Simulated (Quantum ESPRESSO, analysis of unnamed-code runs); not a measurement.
**C (Fd-3m):N_C, the line between charges +1/0 (Quantum ESPRESSO)**

How strongly does a change of charge (+1/0) at N_C couple to the lattice of C (Fd-3m)? Model: a cell of 64 host atoms with 1 C taken out and 1 N put in.

Calculated with Quantum ESPRESSO 7.5; Quantum ESPRESSO plane-wave DFT, LDA-PW92, JTH 2.0 LDA potentials; two charge states of a defect supercell and the line between their minima.

**1. The structure**

The cell holds 64 atoms: 63 C and 1 N. Cell: a = 7.060 Å, b = 7.060 Å, c = 7.060 Å, α = 90.0°, β = 90.0°, γ = 90.0°. It derives from C. Nearest the centre at fractional (0.500, 0.500, 0.500): N57 at 0.01 Å, C61 at 1.53 Å, C16 at 1.54 Å, C23 at 1.54 Å, C38 at 1.54 Å, C58 at 2.49 Å, C12 at 2.49 Å, C60 at 2.49 Å. The cell carries charge +1.

The host's cell was relaxed beforehand at this level; the supercell's shortest repeat is 7.1 Å, and it is sampled at the zone centre.

**2. Relaxation at charge +1**

Each charge is relaxed from slightly displaced atoms, without symmetry and at a held total moment; a net charge is offset by a uniform background.

pw.in

```
&CONTROL
  calculation = 'relax'
  prefix = 'pwscf'
  outdir = './tmp'
  pseudo_dir = './pseudo'
  tprnfor = .true.
  disk_io = 'low'
  nstep = 90
  forc_conv_thr = 0.00047
  etot_conv_thr = 0.0001
/
&SYSTEM
  ibrav = 0
  nat = 64
  ntyp = 2
  ecutwfc = 40
  ecutrho = 240
  nbnd = 136
  occupations = 'smearing'
  smearing = 'fd'
  degauss = 0.00073499
  tot_charge = 1
  nosym = .true.
/
&ELECTRONS
  conv_thr = 6d-08
  electron_maxstep = 100
  mixing_beta = 0.5
/
&IONS
  ion_dynamics = 'bfgs'
/
ATOMIC_SPECIES
C     12.0110 C.LDA_PW-JTH.UPF
N     14.0070 N.LDA_PW-JTH.UPF
CELL_PARAMETERS angstrom
   7.0600056622    0.0000000000    0.0000000000
   0.0000000000    7.0600056622    0.0000000000
   0.0000000000    0.0000000000    7.0600056622
ATOMIC_POSITIONS crystal
C      0.0000026136    0.0006347280   -0.0005824454
C     -0.0018921908    0.2490339864    0.2478931039
C      0.2501277838    0.0028474805    0.2489542363
C      0.2486817116    0.2510407401    0.0007582579
C      0.1252239678    0.1230230865    0.1249378503
C      0.1264772719    0.3721440224    0.3740277293
C      0.3709605782    0.1222601911    0.3710869684
C      0.3745005150    0.3723071272    0.1255763402
C      0.0003330403   -0.0003971617    0.4946527811
C     -0.0011445307    0.2498969527    0.7502407413
C      0.2467490059   -0.0010150557    0.7479209951
C      0.2482815087    0.2522540321    0.4982842761
C      0.1249309029    0.1268790138    0.6237600567
C      0.1247626731    0.3752346970    0.8751355136
C      0.3723971923    0.1251617709    0.8778870163
C      0.3717128681    0.3768258824    0.6252535848
C     -0.0013628963    0.5042501734    0.0016195307
C     -0.0025480622    0.7501583205    0.2512252602
C      0.2495989052    0.5014509413    0.2498586744
C      0.2514176637    0.7530563487   -0.0014355419
C      0.1254315973    0.6240156363    0.1252704001
C      0.1224776340    0.8737691902    0.3745831534
C      0.3769095534    0.6274331893    0.3721879744
C      0.3733116677    0.8763744396    0.1207668169
C     -0.0009840712    0.4997932999    0.5026707096
C      0.0014647380    0.7493047879    0.7492169074
C      0.2494684238    0.5032369579    0.7490905993
C      0.2493547872    0.7507491263    0.4997434058
C      0.1245808412    0.6226330037    0.6249755210
C      0.1240575477    0.8774776066    0.8763875807
C      0.3749487034    0.6264200719    0.8742778981
C      0.3772353942    0.8749885279    0.6262394799
C      0.4972573112    0.0007365718   -0.0035868331
C      0.4956756502    0.2493530950    0.2480879740
C      0.7503485538    0.0047693091    0.2482328842
C      0.7486743419    0.2504364103    0.0010474778
C      0.6246251999    0.1245624713    0.1264924838
C      0.6261046187    0.3728038067    0.3748317679
C      0.8750749720    0.1227595954    0.3755520656
C      0.8731771478    0.3770652959    0.1254095165
C      0.5001897445   -0.0012557250    0.4997479963
C      0.4957554999    0.2475961617    0.7507709055
C      0.7454775524    0.0017987419    0.7462901663
C      0.7516078001    0.2482036196    0.5016550789
C      0.6252782247    0.1217347726    0.6276539966
C      0.6280631147    0.3748601880    0.8744180254
C      0.8746603396    0.1229281483    0.8773341060
C      0.8738465478    0.3748912386    0.6233145274
C      0.4986698174    0.4972852887    0.0026708250
C      0.4996726187    0.7520522398    0.2500283100
C      0.7485246396    0.4993059101    0.2488097084
C      0.7500169103    0.7492026915   -0.0006372269
C      0.6220710193    0.6232857395    0.1285142838
C      0.6235738682    0.8727604258    0.3757166984
C      0.8779899527    0.6219107157    0.3745569653
C      0.8736571132    0.8712584602    0.1265614578
N      0.4999501900    0.5001517885    0.4984016058
C      0.5009662545    0.7488541850    0.7496963815
C      0.7476453401    0.4974162143    0.7528375300
C      0.7489225829    0.7506197170    0.4999282073
C      0.6240627234    0.6239207637    0.6263387013
C      0.6243586387    0.8746782361    0.8750472129
C      0.8774996616    0.6264458437    0.8758128894
C      0.8738026113    0.8720638082    0.6270174133
K_POINTS gamma
```

Launch:

```console
OMP_NUM_THREADS=1 mpirun -n 4 pw.x -in pw.in > pw.out
```

Log:

```text
[shortened: banners, details of potentials and solvers, and blank lines are left out]
     file C.LDA_PW-JTH.UPF: wavefunction(s)  0S 2P 0P renormalized
     file N.LDA_PW-JTH.UPF: wavefunction(s)  0S 0P renormalized
     gamma-point specific algorithms are used
     bravais-lattice index     =            0
     lattice parameter (alat)  =      13.3415  a.u.
     unit-cell volume          =    2374.7164 (a.u.)^3
     number of atoms/cell      =           64
     number of atomic types    =            2
     number of electrons       =       256.00
     number of Kohn-Sham states=          136
     kinetic-energy cutoff     =      40.0000  Ry
     charge density cutoff     =     240.0000  Ry
     scf convergence threshold =      6.0E-08
     mixing beta               =       0.5000
     number of iterations used =            8  plain     mixing
     energy convergence thresh.=      1.0E-04
     force convergence thresh. =      4.7E-04
     Exchange-correlation= SLA PW NOGX NOGC
                           (   1   4   0   0   0   0   0)
     nstep                     =           90
     crystal axes: (cart. coord. in units of alat)
               a(1) = (   1.000000   0.000000   0.000000 )
               a(2) = (   0.000000   1.000000   0.000000 )
               a(3) = (   0.000000   0.000000   1.000000 )
     PseudoPot. # 1 for C  read from file:
     C.LDA_PW-JTH.UPF
     Pseudo is Projector augmented-wave + core cor, Zval =  4.0
     Shape of augmentation charge: SINC**2
     PseudoPot. # 2 for N  read from file:
     N.LDA_PW-JTH.UPF
     Pseudo is Projector augmented-wave + core cor, Zval =  5.0
     Shape of augmentation charge: SINC**2
     atomic species   valence    mass     pseudopotential
     C                 4.00    12.01100     C ( 1.00)
     N                 5.00    14.00700     N ( 1.00)
     No symmetry found
     site n.     atom                  positions (alat units)
         1        C      tau(   1) = (   0.0000026   0.0006347  -0.0005824  )
         2        C      tau(   2) = (  -0.0018922   0.2490340   0.2478931  )
[...]
number of k points=     1  Fermi-Dirac smearing, width (Ry)=  0.0007
                       cart. coord. in units 2pi/alat
        k(    1) = (   0.0000000   0.0000000   0.0000000), wk =   2.0000000
     Dense  grid:    74623 G-vectors     FFT dimensions: (  72,  72,  72)
     Smooth grid:    40495 G-vectors     FFT dimensions: (  54,  54,  54)
     Check: negative core charge=   -0.000059
     starting charge     256.9978, renormalised to     256.0000
     Checking if some PAW data can be deallocated...
     Self-consistent Calculation
     iteration #  1     ecut=    40.00 Ry     beta= 0.50
     total energy              =   -1150.48999264 Ry
     estimated scf accuracy    <       4.59262692 Ry
     iteration #  2     ecut=    40.00 Ry     beta= 0.50
[...]
total energy              =   -1150.74784401 Ry
     estimated scf accuracy    <       0.00000008 Ry
     iteration # 10     ecut=    40.00 Ry     beta= 0.50
[...]
k = 0.0000 0.0000 0.0000 (  5066 PWs)   bands (ev):
    -8.6818  -7.1718  -5.7876  -5.7518  -5.7181  -5.6696  -5.6286  -4.5574
    -3.6521  -3.6234  -3.5891  -3.5012  -3.4752  -3.4510  -3.4384  -3.4206
[...]
the Fermi energy is    15.0739 ev
!    total energy              =   -1150.74784401 Ry
[...]
estimated scf accuracy    <       0.00000002 Ry
[...]
convergence has been achieved in  10 iterations
     Forces acting on atoms (cartesian axes, Ry/au):
     atom    1 type  1   force =    -0.00964623   -0.03363142    0.02031110
     atom    2 type  1   force =     0.02027383    0.00840453    0.02194101
[...]
Total force =     0.388600     Total SCF correction =     0.000272
[...]
number of scf cycles    =   1
     number of bfgs steps    =   0
     energy             new  =   -1150.7478440069 Ry
     new trust radius        =       0.1157408311 bohr
[...]
ATOMIC_POSITIONS (crystal)
C               -0.0007204120       -0.0018860889        0.0009399575
C               -0.0003725815        0.2496639416        0.2495376750
[...]
Self-consistent Calculation
[...]
k = 0.0000 0.0000 0.0000 (  5066 PWs)   bands (ev):
[...]
the Fermi energy is    15.1454 ev
!    total energy              =   -1150.80589195 Ry
[...]
convergence has been achieved in   7 iterations
     Forces acting on atoms (cartesian axes, Ry/au):
[...]
Total force =     0.037370     Total SCF correction =     0.000097
[...]
number of scf cycles    =   3
     number of bfgs steps    =   2
     energy             old  =   -1150.7946419773 Ry
     energy             new  =   -1150.8058919512 Ry
     CASE: energy            _new < energy            _old
     new trust radius        =       0.0108077750 bohr
[...]
ATOMIC_POSITIONS (crystal)
[...]
Self-consistent Calculation
[...]
k = 0.0000 0.0000 0.0000 (  5066 PWs)   bands (ev):
[...]
the Fermi energy is    15.1510 ev
!    total energy              =   -1150.80713747 Ry
[...]
convergence has been achieved in   6 iterations
     Forces acting on atoms (cartesian axes, Ry/au):
[...]
Total force =     0.011054     Total SCF correction =     0.000102
[...]
number of scf cycles    =   5
     number of bfgs steps    =   4
     energy             old  =   -1150.8067322789 Ry
     energy             new  =   -1150.8071374702 Ry
     CASE: energy            _new < energy            _old
     new trust radius        =       0.0059343647 bohr
[...]
ATOMIC_POSITIONS (crystal)
[...]
Self-consistent Calculation
[...]
k = 0.0000 0.0000 0.0000 (  5066 PWs)   bands (ev):
[...]
the Fermi energy is    15.1499 ev
!    total energy              =   -1150.80727805 Ry
[...]
convergence has been achieved in   6 iterations
     Forces acting on atoms (cartesian axes, Ry/au):
[...]
Total force =     0.002405     Total SCF correction =     0.000018
[...]
number of scf cycles    =   7
     number of bfgs steps    =   6
     energy             old  =   -1150.8072595900 Ry
     energy             new  =   -1150.8072780508 Ry
     CASE: energy            _new < energy            _old
     new trust radius        =       0.0012082986 bohr
[...]
ATOMIC_POSITIONS (crystal)
[...]
Self-consistent Calculation
[...]
End of self-consistent calculation
          k = 0.0000 0.0000 0.0000 (  5066 PWs)   bands (ev):
    -8.6959  -7.1573  -5.7485  -5.7484  -5.7481  -5.6303  -5.6301  -4.5551
    -3.6171  -3.6171  -3.6168  -3.4670  -3.4669  -3.4667  -3.4038  -3.4036
[...]
the Fermi energy is    15.1497 ev
!    total energy              =   -1150.80728282 Ry
     total all-electron energy =     -1150.807283 Ry
[...]
smearing contrib. (-TS)   =       0.00000000 Ry
     internal energy E=F+TS    =   -1150.80728282 Ry
     The total energy is F=E-TS. E is the sum of the following terms:
     one-electron contribution =     278.40376830 Ry
     hartree contribution      =      62.90768819 Ry
     xc contribution           =    -290.77759751 Ry
     ewald contribution        =    -833.61522126 Ry
     one-center paw contrib.   =    -367.72592054 Ry
     convergence has been achieved in   6 iterations
     Forces acting on atoms (cartesian axes, Ry/au):
     atom    1 type  1   force =    -0.00004664   -0.00012782   -0.00003118
     atom    2 type  1   force =     0.00002514    0.00003266   -0.00003554
[...]
Total force =     0.000876     Total SCF correction =     0.000018
     Energy error            =      4.8E-06 Ry
     Gradient error          =      2.1E-04 Ry/Bohr
     bfgs converged in   8 scf cycles and   7 bfgs steps
     (criteria: energy <  1.0E-04 Ry, force <  4.7E-04 Ry/Bohr)
     End of BFGS Geometry Optimization
     Final energy             =   -1150.8072828209 Ry
Begin final coordinates
ATOMIC_POSITIONS (crystal)
C               -0.0007031581       -0.0001716298       -0.0001370382
C               -0.0007632339        0.2497170902        0.2497772274
[...]
End final coordinates
   JOB DONE.
```

Run time: 44 s. Hardware: 4 MPI ranks of Arm Neoverse V1, shared host; peak memory 0.38 GiB.

Relaxation path:

```tsv
step	energy less that of the first step (eV)
0	0.0000
1	-0.6367
2	-0.7898
3	-0.8012
4	-0.8067
5	-0.8084
6	-0.8086
7	-0.8087
```

The atoms that moved most (Å):

```tsv
atom	dx	dy	dz	length
C43	0.027	-0.014	0.026	0.040
C7	0.023	0.016	0.026	0.039
C42	0.032	0.018	-0.008	0.038
C9	-0.007	0.002	0.037	0.038
C35	-0.007	-0.035	0.011	0.037
C17	0.005	-0.032	-0.013	0.034
C53	0.016	0.011	-0.028	0.034
C24	0.004	-0.012	0.030	0.033
```

Levels next to the filling edge at the end (bands from 1, the run's own zero):

```tsv
spin	band	energy (eV)	filled by count
both	124	10.910	yes
both	125	10.910	yes
both	126	13.643	yes
both	127	13.643	yes
both	128	13.643	yes
both	129	17.207	no
both	130	17.898	no
both	131	17.898	no
both	132	17.898	no
both	133	18.183	no
```

First to last step the energy falls by 0.809 eV; the largest move, 0.040 Å, is that of C43.

**3. Relaxation at charge 0**

The state with one electron more starts from the ideal cell with other random displacements.

pw.in

```
&CONTROL
  calculation = 'relax'
  prefix = 'pwscf'
  outdir = './tmp'
  pseudo_dir = './pseudo'
  tprnfor = .true.
  disk_io = 'low'
  nstep = 90
  forc_conv_thr = 0.00047
  etot_conv_thr = 0.0001
/
&SYSTEM
  ibrav = 0
  nat = 64
  ntyp = 2
  ecutwfc = 40
  ecutrho = 240
  nbnd = 137
  occupations = 'smearing'
  smearing = 'fd'
  degauss = 0.00073499
  nspin = 2
  starting_magnetization(1) = 0.125
  starting_magnetization(2) = 0.1
  tot_magnetization = 1
  nosym = .true.
/
&ELECTRONS
  conv_thr = 6d-08
  electron_maxstep = 100
  mixing_beta = 0.3
/
&IONS
  ion_dynamics = 'bfgs'
/
ATOMIC_SPECIES
C     12.0110 C.LDA_PW-JTH.UPF
N     14.0070 N.LDA_PW-JTH.UPF
CELL_PARAMETERS angstrom
   7.0600056622    0.0000000000    0.0000000000
   0.0000000000    7.0600056622    0.0000000000
   0.0000000000    0.0000000000    7.0600056622
ATOMIC_POSITIONS crystal
C      0.0020533563   -0.0002989553    0.0011513104
C      0.0016602884    0.2517659712    0.2519576120
[... 13 atom lines left out ...]
C      0.3748098699    0.3749701918    0.6219195553
[... 6 atom lines left out ...]
C      0.3751019813    0.6248864127    0.3750815869
[... 4 atom lines left out ...]
C      0.2531028448    0.7490150495    0.5016396329
[... 9 atom lines left out ...]
C      0.6237689980    0.3736508542    0.3784051779
[... 18 atom lines left out ...]
N      0.5010698027    0.5039749453    0.5012577305
[... 3 atom lines left out ...]
C      0.6242110165    0.6235579226    0.6263530600
[... 2 atom lines left out ...]
C      0.8725534315    0.8752472135    0.6225547183
K_POINTS gamma
```

Log:

```text
[shortened: banners, details of potentials and solvers, and blank lines are left out]
[banner, memory and clock lines left out]
     file C.LDA_PW-JTH.UPF: wavefunction(s)  0S 2P 0P renormalized
     file N.LDA_PW-JTH.UPF: wavefunction(s)  0S 0P renormalized
     gamma-point specific algorithms are used
     bravais-lattice index     =            0
     lattice parameter (alat)  =      13.3415  a.u.
     unit-cell volume          =    2374.7164 (a.u.)^3
     number of atoms/cell      =           64
     number of atomic types    =            2
     number of electrons       =       257.00 (up: 129.00, down: 128.00)
     number of Kohn-Sham states=          137
     kinetic-energy cutoff     =      40.0000  Ry
     charge density cutoff     =     240.0000  Ry
     scf convergence threshold =      6.0E-08
     mixing beta               =       0.3000
     number of iterations used =            8  plain     mixing
     energy convergence thresh.=      1.0E-04
     force convergence thresh. =      4.7E-04
     Exchange-correlation= SLA PW NOGX NOGC
                           (   1   4   0   0   0   0   0)
     nstep                     =           90
     crystal axes: (cart. coord. in units of alat)
               a(1) = (   1.000000   0.000000   0.000000 )
               a(2) = (   0.000000   1.000000   0.000000 )
               a(3) = (   0.000000   0.000000   1.000000 )
     PseudoPot. # 1 for C  read from file:
     C.LDA_PW-JTH.UPF
     Pseudo is Projector augmented-wave + core cor, Zval =  4.0
     Shape of augmentation charge: SINC**2
     PseudoPot. # 2 for N  read from file:
     N.LDA_PW-JTH.UPF
[...]
number of bfgs steps    =   6
     energy             old  =   -1149.5483974900 Ry
     energy             new  =   -1149.5484301271 Ry
     CASE: energy            _new < energy            _old
     new trust radius        =       0.0017087308 bohr
[...]
ATOMIC_POSITIONS (crystal)
C                0.0000353714       -0.0002679753       -0.0001067094
[...]
Self-consistent Calculation
     iteration #  1     ecut=    40.00 Ry     beta= 0.30
     total energy              =   -1149.54843877 Ry
     estimated scf accuracy    <       0.00000374 Ry
     total magnetization       =     1.00 Bohr mag/cell
[...]
iteration #  6     ecut=    40.00 Ry     beta= 0.30
[...]
k = 0.0000 0.0000 0.0000 (  5066 PWs)   bands (ev):
    -8.3392  -6.7597  -5.7849  -5.7834  -5.7825  -5.6859  -5.6856  -4.4578
[...]
k = 0.0000 0.0000 0.0000 (  5066 PWs)   bands (ev):
    -8.2852  -6.6776  -5.7539  -5.7537  -5.7533  -5.6706  -5.6703  -4.4161
[...]
the spin up/dw Fermi energies are    17.4733   15.1559 ev
!    total energy              =   -1149.54843885 Ry
[...]
estimated scf accuracy    <          5.5E-10 Ry
[...]
total magnetization       =     1.00 Bohr mag/cell
     absolute magnetization    =     1.05 Bohr mag/cell
     convergence has been achieved in   6 iterations
     Forces acting on atoms (cartesian axes, Ry/au):
     atom    1 type  1   force =     0.00000583    0.00007091    0.00000362
[...]
Total force =     0.001514     Total SCF correction =     0.000023
[...]
bfgs converged in   8 scf cycles and   7 bfgs steps
[...]
End of BFGS Geometry Optimization
     Final energy             =   -1149.5484388508 Ry
[...]
ATOMIC_POSITIONS (crystal)
C                0.0000353714       -0.0002679753       -0.0001067094
```

Wall time 94 s (4 MPI ranks); peak memory 0.45 GiB; 6.3 min of CPU time.

(Continued in part 2 of 2.)

[Logs are printed without paths, hosts, clocks, repeated set-up lines and the standing remarks that a program may print on its own settings, such as how far it seeks lower states.]

[Hosts, paths, dates, database ids (printed as entryN), source tags and the programs' standing remarks are cut or masked in the printed files.]
